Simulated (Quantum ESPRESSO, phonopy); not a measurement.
# PN (hypothetical): energy less the reference against volume, fitted and tested on a withheld row

System: PN (hypothetical), 1 P and 1 N in the cell, space group Fm-3m. From the study “Grüneisen parameters and expansion of PN (hypothetical, Fm-3m)”.

Method: DFT PBE, scalar-relativistic, plane waves, GBRV ultrasoft pseudopotentials (Quantum ESPRESSO 7.5). Settings shared by all rows: cutoff 45 Ry. Imaginary modes appear at V/V0 = 0.97, 0.985, 1, 1.015, 1.03 and 1.05, so too few stable volumes remain for a free-energy fit. The gap is near zero in part of this series and the runs use smearing, so partly filled states at the band edge can make or hide a soft mode on these k-meshes; denser meshes were not tried. The supercell is small, so only a few wavevectors are exact. In a metal soft modes also hang on the k-mesh and the smearing, which were not converged here.

Results; the value marked ? is withheld:

```tsv
volume (Å³/atom)	energy less the reference (meV/atom)
9.9881	5.62
10.143	1.39
10.297	0.00
10.451	?
10.606	4.94
10.812	13.36
```

**Question.** What energy less the reference should the row at volume = 10.451 Å³/atom hold? Fit a suitable law to the other rows.

**Law.** Energy against volume follows the Birch–Murnaghan form, which is a polynomial in the Eulerian strain: second order (which fixes B′ at 4), a parabola in t = (V/10.451)^(−2/3) − 1. In symbols, E = c0 + c1 t + c2 t², with energy less the reference in meV/atom.

**Fit.** Least squares on 5 rows gives c0 = 1.2409, c1 = -252.657 and c2 = 12899.2.

```tsv
volume (Å³/atom)	t	computed	fit	computed − fit
9.9881	0.030663	5.62	5.622	-0.002
10.143	0.020143	1.39	1.385	0.005
10.297	0.0099459	0.00	0.004	-0.004
10.606	-0.0097668	4.94	4.939	0.001
10.812	-0.022385	13.36	13.360	0.000
```

The slope vanishes at t = 0.009794, so the minimum lies at V = 10.451 × (1 + t)^(−3/2) = 10.3 Å³/atom. There B = V d²E/dV² = (4/9)(1 + t)² (d²E/dt²) / V = 182 GPa.

**Prediction.** At volume = 10.451 Å³/atom, t = 0, so the law predicts 1.241 meV/atom. The computed value is 1.25 meV/atom, 0.009 above the prediction. The row lies between fitted rows, so this is an interpolation. The miss is 3.1 times the rms residual of the fit, 0.003.

Measured cost of this study's runs, whether or not they are used above (Quantum ESPRESSO's pw.x, PBE, PN, cutoff 45 Ry), on shared hosts:

| run | atoms | k-mesh | supercell | hardware | runs | wall time |
| --- | --- | --- | --- | --- | --- | --- |
| SCF | 2 | 9×9×9 | – | 8 MPI ranks of Intel Xeon at 2.70GHz | 1 | 7.3 s |
| cell relaxation | 2 | 15×15×15 | – | 8 MPI ranks of Intel Xeon at 2.70GHz | 1 | 2.4 min |
| SCF | 2 | 16×16×16 | – | 8 MPI ranks of Intel Xeon at 2.70GHz | 6 | 6.6 to 13 s each |
| SCF | 16 in the unit cell | 6×6×6 | 2×2×2 | 4 MPI ranks of Intel Xeon at 2.70GHz | 6 | 4.4 to 5.3 min each |
| SCF | 16 in the unit cell | 7×7×7 | 2×2×2 | 4 MPI ranks of Intel Xeon at 2.70GHz | 1 | 6.4 min |

[Logs are printed without paths, hosts, clocks, repeated set-up lines and the standing remarks that a program may print on its own settings, such as how far it seeks lower states.]

[Hosts, paths, dates, database ids (printed as entryN), source tags and the programs' standing remarks are cut or masked in the printed files.]

[A step with changed settings may run another functional than the one named; its input shows which.]
